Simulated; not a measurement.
# Bands by layer and vacuum level of the (110) face of zinc-blende GaP (14-atom slab), part 2 of 3

How far below the vacuum do the levels of the (110) face of zinc-blende GaP (14-atom slab) lie, and where along the normal do they sit?

DFT, PBEsol, plane-wave PAW, scalar-relativistic; PAW set soft_1.

So far, gap on the k-mesh (eV): step 2 (relaxation) 0.858.

### Step 3. Layer-resolved bands, DOS and potential

The main run: bands along the zone's path, each state's share in the top and middle regions, the DOS and the planar potential.

The input, input.yaml:

```yaml
crystal:
  lattice:
    - [3.8544390642, 0.0, 0.0]
    - [0.0, 5.451, 0.0]
    - [0.0, 0.0, 25.8633171927]
  atoms:
    - { symbol: P, position: [0.5, 0.2752740064, 0.7305287695] }
    - { symbol: Ga, position: [0.0, 0.0677893597, 0.7064410162] }
    - { symbol: Ga, position: [0.5, 0.4930395551, 0.6511109535] }
    - { symbol: P, position: [0.0, 0.7430952603, 0.6483995587] }
    - { symbol: Ga, position: [0.0, 0.0, 0.574515559] }
    - { symbol: P, position: [0.5, 0.25, 0.574515559] }
    - { symbol: Ga, position: [0.5, 0.5, 0.5] }
    - { symbol: P, position: [0.0, 0.75, 0.5] }
    - { symbol: Ga, position: [0.0, 0.0, 0.425484441] }
    - { symbol: P, position: [0.5, 0.25, 0.425484441] }
    - { symbol: Ga, position: [0.5, 0.4930395551, 0.3488890465] }
    - { symbol: P, position: [0.0, 0.7430952603, 0.3516004413] }
    - { symbol: Ga, position: [0.0, 0.0677893597, 0.2935589838] }
    - { symbol: P, position: [0.5, 0.2752740064, 0.2694712305] }
kpoints:
  mp_grid: { grid: [8, 6, 1] }
scf:
  occupations: { method: fermi_dirac, width: 0.02 }
  n_extra_bands: 18
hamiltonian:
  xc: pbesol
  pseudopotentials: { kind: paw, paw: { folder: soft_1 }, xc_functional: pbe }
output:
  forces: true
  write_potential: true
  volumetric_format: []
  dos:
    projected: true
    de: 0.05
    e_range: [-30, 12]
    method: { smearing: { sigma: 0.12, scheme: gaussian } }
  eigenstates:
    kpoints:
      - [0.5, 0.0, 0.0]
      - [0.45, 0.0, 0.0]
      - [0.4, 0.0, 0.0]
      - [0.35, 0.0, 0.0]
      - [0.3, 0.0, 0.0]
      - [0.25, 0.0, 0.0]
      # [... 28 more points ...]
      - [0.5, 0.125, 0.0]
      - [0.5, 0.0625, 0.0]
    e_range: [-8.0, 6.0]
    unfold:
      supercell_matrix: [[1, 0, 0], [0, 1, 0], [0, 0, 1]]
      layers:
        axis: 3
        edges: [0.114812, 0.388542, 0.388642, 0.611356, 0.611456, 0.885187]
```

On the command line:

```console
dft run input.yaml --threads 4 --pin off --max-ram 11264MiB --backend cpu --events-out ev --progress --plain --runs-dir out
```

Numbers of over 12 decimals in the logs are rounded to 6 here.

Output:

```text
[...]
Crystal: 14 atoms, lattice volume = 543.402 Å³
Basis set: ecut = 420 eV, 10613 PW (Γ), exchange–correlation on 54×80×360 points (8 copies of the dense FFT grid, shifted against one another)
Bands: 81, of which v1, the nominal top of the filled ones, is band 63 counted from 1 (62 counted from 0)
Symmetry: 4 space group operations
[...]
k-points: 20 of 48 (time reversal used)
[...]
SCF iter   1: F=—  HF=-31388.194615 eV  |F-HF|=—  |Δ(HF+E_count)|=         —  Δρ=3.34e-2  dr2=7.39e0  ethr=3.10e-3  ⟨swp⟩=8.8  Hψ=8027  notcnv=0  defer=23
[...]
SCF iter  10: F=-31386.088764 eV  HF=-31386.088764 eV  |F-HF|=3.65e-9  |Δ(HF+E_count)|=   5.66e-8  Δρ=3.17e-6  dr2=6.62e-8  ethr=7.94e-11  ⟨swp⟩=22.1  Hψ=16558  notcnv=0
SCF 1 converged in 10 iterations: F = -31386.088764 eV  dr2 = 6.62e-8
[...]
NSCF: frozen V_eff on 36 k-points
[...]
SCF converged after 10 iterations
Free energy (F): -31386.088764 eV
[...]
Internal energy: -31386.088764 eV  (E = F + TS)
E sigma→0 (E₀):  -31386.088764 eV
Fermi energy:    1.498824 eV
[...]
--- Forces (eV/Å), atoms counted from 1 ---
  atom   1  P      0.00000000     0.00223145     0.00430435
  atom   2  Ga    -0.00000000    -0.00266509    -0.00200394
  atom   3  Ga    -0.00000000    -0.00065224    -0.00167455
  atom   4  P     -0.00000000     0.00249045    -0.00141388
  atom   5  Ga    -0.00000000    -0.04797700    -0.14941970
  atom   6  P      0.00000000     0.06100049     0.10124300
  atom   7  Ga    -0.00000000    -0.00848809     0.00000000
  atom   8  P     -0.00000000    -0.02039019     0.00000000
  atom   9  Ga    -0.00000000    -0.04797700     0.14941970
  atom  10  P      0.00000000     0.06100049    -0.10124300
  atom  11  Ga    -0.00000000    -0.00065224     0.00167455
  atom  12  P     -0.00000000     0.00249045     0.00141388
  atom  13  Ga    -0.00000000    -0.00266509     0.00200394
  atom  14  P      0.00000000     0.00223145    -0.00430435
  max |Σ_I F_I| component: 2.22e-5 eV/Å
--- Band table (eV; the first three rows and the last of 20) ---
  k-point 0: bands = [... 59 lower, 0.7378, 0.8481, 0.8977, 1.0689, 2.6884, 2.8429, 2.9109, 3.3570, ... 14 higher]
  k-point 1: bands = [... 59 lower, 0.5641, 0.6999, 0.7743, 0.8212, 2.6950, 2.9748, 3.2150, 3.3696, ... 14 higher]
  k-point 2: bands = [... 59 lower, 0.2351, 0.2487, 0.4970, 0.4975, 2.7265, 2.8243, 3.0746, 3.3709, ... 14 higher]
  k-point 19: bands = [... 59 lower, -0.3732, -0.1885, 0.2798, 0.4532, 2.4528, 3.1303, 3.4191, 4.2145, ... 14 higher]
```

The job ended after 2.6 min (4 threads of Intel Xeon at 2.50GHz (Skylake/Cascade Lake), shared host; peak memory 2.1 GiB; 8.6 min of CPU time).

Numbers from this step:

```
free energy                                                         : -31386.0888 eV
Fermi energy                                                        : 1.499 eV
gap on the k-mesh                                                   : 0.8598 eV
zero of energy                                                      : valence-band maximum
share of occupied states in no projected shell                      : 0.003 of the occupied states in the window
ionisation potential, upper face                                    : 5.322 eV
upper vacuum level less the lowest empty level (Kohn–Sham affinity) : 4.462 eV
ionisation potential, lower face                                    : 5.322 eV
```

A(k,E), total over k along the path and E. Zero: valence-band maximum.

Values in eV⁻¹, 12 rows by 16 columns, each cell a mean:
```
2.8 2.8 3.9 5.0 5.5 5.8 5.5 5.2 6.0 6.5 4.4 4.6 6.1 4.3 2.8 3.0
3.8 4.4 5.4 5.6 4.1 2.8 2.9 2.9 3.1 4.3 4.4 4.2 3.8 3.1 3.7 4.0
4.0 3.9 3.4 3.9 3.9 5.3 5.1 4.5 4.4 2.7 2.6 2.2 2.0 3.7 4.2 3.9
2.2 2.0 0.8 0.5 2.1 1.7 1.8 2.1 1.4 0.3 0.3 1.0 1.1 1.7 1.9 2.1
0.5 0.2 0.2 0.4 1.5 1.0 0.4 0.3 0.3 0.2 0.2 0.2 0.2 0.2 0.2 0.6
1.9 1.9 2.5 4.1 4.2 4.9 5.9 5.3 4.4 3.9 3.1 2.8 2.2 2.1 2.0 1.9
3.7 3.9 4.0 3.8 3.4 3.6 4.7 7.4 8.0 4.6 4.5 4.4 4.4 4.2 3.6 3.7
5.5 4.9 4.8 4.8 4.4 4.2 3.4 1.1 1.0 4.5 2.9 3.3 3.9 4.5 6.0 5.6
2.4 3.4 4.1 3.2 2.8 2.4 1.2 1.7 2.2 1.3 2.9 2.9 2.7 2.6 1.8 2.3
1.1 1.8 1.2 1.1 1.1 1.0 1.2 1.8 1.8 2.9 1.6 0.2 0.2 0.2 0.2 0.4
4.1 2.3 1.6 1.3 1.3 2.0 3.0 2.3 2.2 2.6 4.8 4.3 2.8 3.5 4.8 4.8
1.6 1.8 1.7 1.7 1.6 1.0 0.4 0.6 0.5 0.3 0.3 2.2 3.8 3.1 1.7 1.5
```
Columns: k along the path (Å⁻¹) from 0 to 2.78 (not evenly spaced); rows upwards: E (eV) from -7.27 to 4.90.

A(k,E), top over k along the path and E. Zero: valence-band maximum.

Ten even steps from '_' (0.03 eV⁻¹) to '@' (3.36 eV⁻¹), each cell a mean:
```
--::::------::--==========++====------==++**++==----========++--::..::----
....::....::++++========--::----======++**++======----::----::::..::......
--==----==------==--::::--------------::::::::::::----====--....::::------
--::--==++++++++--::::::::::::::::....::====--==--::::--::==++==----==----
::::::::::..::--++========++++========--::::----::::..........--====--::::
::::::..----::....========----==--------::..__..::::::::....::::..__..::::
::::----..__________....________........______________..........----::::::
::..________________________________________________________________....::
____________________....__________________________________________________
________......::--++++++**++==--..............................____________
----------::------::....::::==**%%####**++++==========--::----------------
--------------====----==========**%%@@%%++========--::--============------
++++++==------::::::::::::--------::..--++==....::--==--::::::::::--==++++
::----::::--==++++++==++++----::..________==++--::::::--==========--::::::
::..::::--------::............__....________::==::::::::::::::--==++==::::
--::::::--==--::::::::::::..........::::::______::::::........______..::--
______::........________........__........--::____________________________
____::....____............______............----__________________________
--::........______________....::::::::::::::::--++..________________..::--
====--::..................::::....______........--##**--::::--==++****++==
..::::--::::::::..........________......__________..--++****++++==::::....
________________________________________________________....______________
```
Columns: k along the path (Å⁻¹) from 0 to 2.78 (not evenly spaced); rows upwards: E (eV) from -7.27 to 4.90.

A(k,E), middle over k along the path and E. Zero: valence-band maximum.

Ten even steps from '_' (0.05 eV⁻¹) to '@' (6.26 eV⁻¹), each cell a mean:
```
::....::::--..::::------==****++======++++====--::::==++++++++--::....::::
............++==::--==----::::::::----------::::....::--++--::::::::......
::------==--::--++--........................::::::::::..........::..::::::
::::::--------==::::----::........____..--======--::........----::::::::::
::::::::::......::::::::--++==----------::..______............::====--::::
--::::......____..::::::::..::::::::::::____________________________..::--
______..__________________________________________________________________
__________________________________________________________________________
____________________....__________________________________________________
____________....::==----====--..__________________________________________
____________..::::........::--++++==--------::::....::........____________
..........::--::--::::::::::::::--##@@##====++++----::--------::::........
::::::----::::..............::--==--::==**::__..----::::::::::--::::::::::
++****------------==--====------..______..++--......::::::::::::======++++
++--::--====::--::........::..__....________--==::..::--------==++++**++++
......::------::::::::::::..________......______------::::::::..________..
______::....______________________..........______________________________
__....__________........________________....::..__________________________
--..______..________________..::..__________..----__________________..::--
..::....____..__________..::--::..........::::::==**--::......::--==--::..
::::::----::::::::::::::::..____..........________..====++++++++==--::::::
________________________________________________________..________________
```
Columns: k along the path (Å⁻¹) from 0 to 2.78 (not evenly spaced); rows upwards: E (eV) from -7.27 to 4.90.

Peaks of A(k,E) at the labelled points: for each region the eleven nearest the zero at most, each over 6 % of that point's highest, and the highest may be left out; weight and spread sum the levels within three half widths or 0.3 eV, so near peaks share levels. Peaks of the spectral function, the first 40 of 132 rows:

| point | weight on | E (eV) | A (1/eV) | weight near the peak | rms spread of levels (eV) |
| --- | --- | --- | --- | --- | --- |
| X | total | -2.25 | 8.428 | 2 | 0.02 |
| X | total | -1.89 | 5.663 | 2 | 0.077 |
| X | total | -1.75 | 5.724 | 3 | 0.153 |
| X | total | -1.53 | 5.007 | 2 | 0.109 |
| X | total | -1.05 | 4.603 | 2 | 0.139 |
| X | total | -0.77 | 4.45 | 2 | 0.139 |
| X | total | 0.87 | 4.239 | 1 | 0 |
| X | total | 1.25 | 4.373 | 1 | 0 |
| X | total | 1.83 | 4.73 | 1 | 0 |
| X | total | 2.15 | 8.721 | 3 | 0.119 |
| X | total | 2.39 | 5.136 | 3 | 0.119 |
| X | top | -2.25 | 2.424 | 0.58 | 0.02 |
| X | top | -1.89 | 2.341 | 0.856 | 0.077 |
| X | top | -1.75 | 2.284 | 1.14 | 0.145 |
| X | top | -1.53 | 1.533 | 0.699 | 0.107 |
| X | top | -1.05 | 2.068 | 0.868 | 0.139 |
| X | top | -0.77 | 1.797 | 0.868 | 0.139 |
| X | top | 0.87 | 1.676 | 0.398 | 0 |
| X | top | 1.25 | 1.838 | 0.431 | 0 |
| X | top | 1.83 | 1.112 | 0.233 | 0 |
| X | top | 2.15 | 1.658 | 0.746 | 0.124 |
| X | top | 2.39 | 1.807 | 0.746 | 0.124 |
| X | middle | -2.25 | 3.574 | 0.839 | 0.02 |
| X | middle | -1.89 | 0.98 | 0.287 | 0.076 |
| X | middle | -1.73 | 1.162 | 0.718 | 0.145 |
| X | middle | -1.53 | 1.937 | 0.602 | 0.098 |
| X | middle | -1.05 | 0.467 | 0.263 | 0.124 |
| X | middle | -0.77 | 0.856 | 0.263 | 0.124 |
| X | middle | 0.87 | 0.886 | 0.203 | 0 |
| X | middle | 1.25 | 0.697 | 0.138 | 0 |
| X | middle | 1.83 | 2.505 | 0.534 | 0 |
| X | middle | 2.15 | 5.401 | 1.507 | 0.088 |
| X | middle | 2.39 | 1.52 | 1.507 | 0.088 |
| Γ | total | -2.27 | 5.337 | 4 | 0.126 |
| Γ | total | -1.71 | 4.768 | 2 | 0.138 |
| Γ | total | -1.43 | 5.708 | 3 | 0.173 |
| Γ | total | -1.31 | 5.823 | 3 | 0.15 |
| Γ | total | -1.09 | 5 | 2 | 0.111 |
| Γ | total | -0.53 | 5.31 | 2 | 0.098 |
| Γ | total | -0.21 | 9.242 | 4 | 0.119 |

The DOS has structure finer than the step of the table below, so its rows give means over 1 eV, whole bins alone (the curve runs from -16.6 to 4.70 eV). Peaks (eV: height): total -14.5: 196; P 3p -6.3: 5.01, -2.4: 7.44, -1.7: 8.53, -0.6: 6.14; Ga 4p -2.4: 3.61, -1.7: 3.40, 2.0: 2.87, 4.6: 5.81; P 3s -14.6: 1.20, -11.7: 1.24, -9.8: 5.03, -9.4: 4.15; Ga 4s -10.2: 1.27, -6.3: 4.67, -5.4: 1.72, 2.9: 2.63.

The DOS by E, zero at the valence-band maximum; means over each step; values in states/eV/cell:

| E (eV) | total | P 3p | Ga 4p | P 3s | Ga 4s | Ga 3d |
| --- | --- | --- | --- | --- | --- | --- |
| -16 | 0 | 0 | 0 | 0 | 0 | 0 |
| -15 | 34.1 | 0.0965 | 0.0682 | 0.270 | 0.0207 | 33.6 |
| -14 | 35.9 | 0.0972 | 0.0212 | 0.0611 | 0.00523 | 35.7 |
| -13 | 0.00209 | 2.2e-5 | 9.4e-5 | 0.00104 | 9.1e-4 | 0 |
| -12 | 1.32 | 0.0474 | 0.212 | 0.597 | 0.436 | 0.0214 |
| -11 | 3.56 | 0.174 | 0.828 | 1.65 | 0.804 | 0.0932 |
| -10 | 7.04 | 0.230 | 1.80 | 3.84 | 0.925 | 0.219 |
| -9 | 2.07 | 0.0405 | 0.596 | 1.27 | 0.100 | 0.0605 |
| -8 | 0 | 0 | 0 | 0 | 0 | 0 |
| -7 | 0.693 | 0.311 | 0.0648 | 0.0213 | 0.289 | 0.00156 |
| -6 | 7.32 | 3.19 | 0.718 | 0.499 | 2.83 | 0.0260 |
| -5 | 3.10 | 1.34 | 0.374 | 0.420 | 0.928 | 0.0181 |
| -4 | 3.84 | 2.03 | 0.975 | 0.334 | 0.462 | 0.0186 |
| -3 | 7.58 | 4.54 | 2.28 | 0.274 | 0.392 | 0.0297 |
| -2 | 9.87 | 6.46 | 2.81 | 0.199 | 0.277 | 0.0421 |
| -1 | 8.10 | 6.05 | 1.60 | 0.227 | 0.112 | 0.0414 |
| 0 | 1.49 | 1.26 | 0.169 | 0.0273 | 0.0105 | 0.0106 |
| 1 | 0.692 | 0.0787 | 0.450 | 0.0727 | 0.0521 | 0.00136 |
| 2 | 5.44 | 1.16 | 2.32 | 0.485 | 1.04 | 0.0101 |
| 3 | 9.26 | 2.89 | 2.29 | 0.900 | 2.12 | 0.0151 |
| 4 | 7.77 | 1.75 | 3.30 | 0.682 | 0.847 | 0.00671 |

Simulated valence spectra by photon energy, shown to 13 eV, since a deeper line would dwarf them at some energies; the 100 % can be that line's tail at the edge; this run's widths, added to any smearing of the DOS itself: Gaussian 0.6 eV, Lorentzian 0.2 eV plus 0.05 an eV of depth. Intensity against binding energy, zero at the valence-band maximum; values in % of the maximum within 13 eV:

```
binding energy (eV)  21.2 eV  60 eV  1486.7 eV  5950 eV  8047.8 eV
               -1.0     2.53   2.84       1.85     1.60       1.45
               -0.5     5.10   4.78       2.63     2.34       2.12
                0.0     21.0   16.9       6.82     6.08       5.38
                0.5     66.4   54.3       18.3     16.9       14.9
                1.0     94.8   73.7       26.4     26.3       23.6
                1.5     99.9   67.5       29.9     32.6       29.8
                2.0     89.2   53.3       29.4     34.7       32.2
                2.5     78.3   42.4       28.9     37.4       35.4
                3.0     62.2   32.9       26.1     36.8       35.6
                3.5     50.2   27.6       24.1     36.8       36.2
                4.0     30.4   20.9       19.1     32.8       33.4
                4.5     20.5   18.2       17.8     34.9       36.5
                5.0     21.3   20.0       21.1     44.8       47.4
                5.5     26.2   24.0       27.6     62.6       67.1
                6.0     31.6   27.2       35.0     84.9       92.0
                6.5     23.5   20.5       28.2     68.0       73.8
                7.0     8.98   11.1       13.8     27.0       28.7
                7.5     4.14   8.88       9.80     13.8       13.9
                8.0     3.46   10.1       10.7     13.2       13.0
                8.5     4.99   14.7       15.5     20.3       19.8
                9.0     11.2   28.1       29.8     45.3       44.4
                9.5     19.1   42.5       50.0     83.4       82.6
               10.0     20.1   43.3       57.9     99.9       99.9
               10.5     15.7   37.8       53.3     88.7       88.9
               11.0     9.60   34.6       46.9     69.6       69.4
               11.5        -   36.1       44.9     54.1       52.9
               12.0        -   43.6       48.7     41.8       38.9
               12.5        -   61.6       63.2     34.6       28.7
```

Maxima picked by a test of local sharpness, so broad peaks and shoulders can be missing; peaks within 0.45 eV of a curve's cut are left out. Valence peaks, by row:

```
photon energy (eV)  binding energy (eV)  height (% of the maximum within 13 eV)  main shell  its share (%)
              21.2                 9.82                                   20.58       Ga 4p          57.76
              21.2                 6.07                                   31.75        P 3p          78.29
              21.2                 1.47                                     100        P 3p          78.62
                60                14.57                                   913.6       Ga 3d          99.71
                60                 9.77                                   44.31        P 3s           59.6
                60                 6.02                                   27.18        P 3p          52.56
                60                 1.02                                   73.76        P 3p           90.3
              1487                14.52                                   840.4       Ga 3d          99.58
              1487                10.02                                   57.97        P 3s          55.43
              1487                 6.12                                   35.49       Ga 4s          52.69
              1487                 1.67                                   30.24        P 3p          51.14
              5950                14.52                                   284.6       Ga 3d          97.45
              5950                10.02                                     100        P 3s          65.42
              5950                 6.12                                   86.94       Ga 4s          79.23
              5950                 2.57                                   37.49       Ga 4p          31.15
              8048                14.52                                   186.2       Ga 3d          96.07
              8048                10.02                                     100        P 3s          64.93
              8048                 6.12                                   94.33       Ga 4s           82.7
              8048                 3.42                                   36.35       Ga 4s          46.28
```

The planar mean, electrostatic potential oscillates, so the rows of the table below give means over windows of 1 Å about each position, cut where the curve ends. Its maxima inside the range that stand out by 2 % of the span (Å: eV): 7.8: 1.07, 10.1: 0.154, 11.9: 0.0235, 13.9: 0.0235, 15.8: 0.154, 18.1: 1.07. Its minima: 7.0: -3.45, 9.3: -2.93, 11.2: -2.48, 13.2: -2.48, 14.7: -2.48, 16.5: -2.93, 18.8: -3.45.

From the valence-band maximum. The planar mean, electrostatic potential by z; means over each step:

```csv
z (Å),"planar mean, electrostatic potential (eV)"
0,5.32
1,5.32
2,5.32
3,5.32
4,5.31
5,5.20
6,3.25
7,-2.22
8,-0.350
9,-2.76
10,-0.974
11,-2.37
12,-0.937
13,-2.37
14,-0.971
15,-2.28
16,-1.14
17,-2.70
18,-0.159
19,-2.04
20,3.87
21,5.24
22,5.32
23,5.32
24,5.32
25,5.32
```

(Continued in part 3 of 3.)

[Logs are printed without paths, hosts, clocks, repeated set-up lines and the standing remarks that a program may print on its own settings, such as how far it seeks lower states.]

[Hosts, paths, dates, database ids (printed as entryN), source tags and the programs' standing remarks are cut or masked in the printed files.]

[Maps of the electrostatic potential energy from the program leave out the sawtooth potential of an applied field or a dipole correction, so their vacuum need not be flat; work functions include it.]
